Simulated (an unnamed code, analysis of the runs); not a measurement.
Entries from a set of simulations; values are calculated unless marked as measured.

```
! title: From contact to tunnelling in a linear Si chain
! method: DFT PBE, plane waves, PAW; transmission of a junction in a chain (and 5 further levels or steps)
! program: the unnamed code and analysis of the runs above
! settings of one run: stretch of the bond -0.2 Å, cutoff 420 eV, 1×1×4 k-mesh, Fermi-Dirac occupations, smearing width 0.05 eV, PAW set soft 2
! cost: 12 runs, 11 min in all on 4 threads of Arm Neoverse V1, shared host (the runs of this entry)
! notes: The program’s warnings: xc potential rough in thin density. The lead’s cell of one atom keeps the chain straight and evenly spaced; a zigzag or dimerised form may lie lower.
! conductance, bond stretched by -0.2 Å: 2.88 G₀
! conductance, bond stretched by 0.3 Å: 2.71 G₀
! conductance, bond stretched by 0.7 Å: 1.75 G₀
! conductance, bond stretched by 1.2 Å: 0.691 G₀
! conductance, bond stretched by 1.8 Å: 0.174 G₀
! conductance, bond stretched by 2.5 Å: 0.0324 G₀
! conductance, bond stretched by 3.3 Å: 0.00480 G₀
! conductance, bond stretched by 4.2 Å: 5.7e-4 G₀
! mean slope of −ln G over the 4 widest gaps: 2.38 per Å, one decade in 0.97 Å
CELL_PARAMETERS angstrom
7.50000 0.00000 0.00000
0.00000 7.50000 0.00000
0.00000 0.00000 33.16537
ATOMIC_POSITIONS crystal
Si 0.50000 0.50000 0.00000
Si 0.50000 0.50000 0.06707
Si 0.50000 0.50000 0.13414
Si 0.50000 0.50000 0.20121
Si 0.50000 0.50000 0.26827
Si 0.50000 0.50000 0.33534
Si 0.50000 0.50000 0.40241
Si 0.50000 0.50000 0.46345
Si 0.50000 0.50000 0.53052
Si 0.50000 0.50000 0.59759
Si 0.50000 0.50000 0.66466
Si 0.50000 0.50000 0.73173
Si 0.50000 0.50000 0.79879
Si 0.50000 0.50000 0.86586
Si 0.50000 0.50000 0.93293
```

[Logs are printed without paths, hosts, clocks, repeated set-up lines and the standing remarks that a program may print on its own settings, such as how far it seeks lower states.]

[Hosts, paths, dates, database ids (printed as entryN), source tags and the programs' standing remarks are cut or masked in the printed files.]
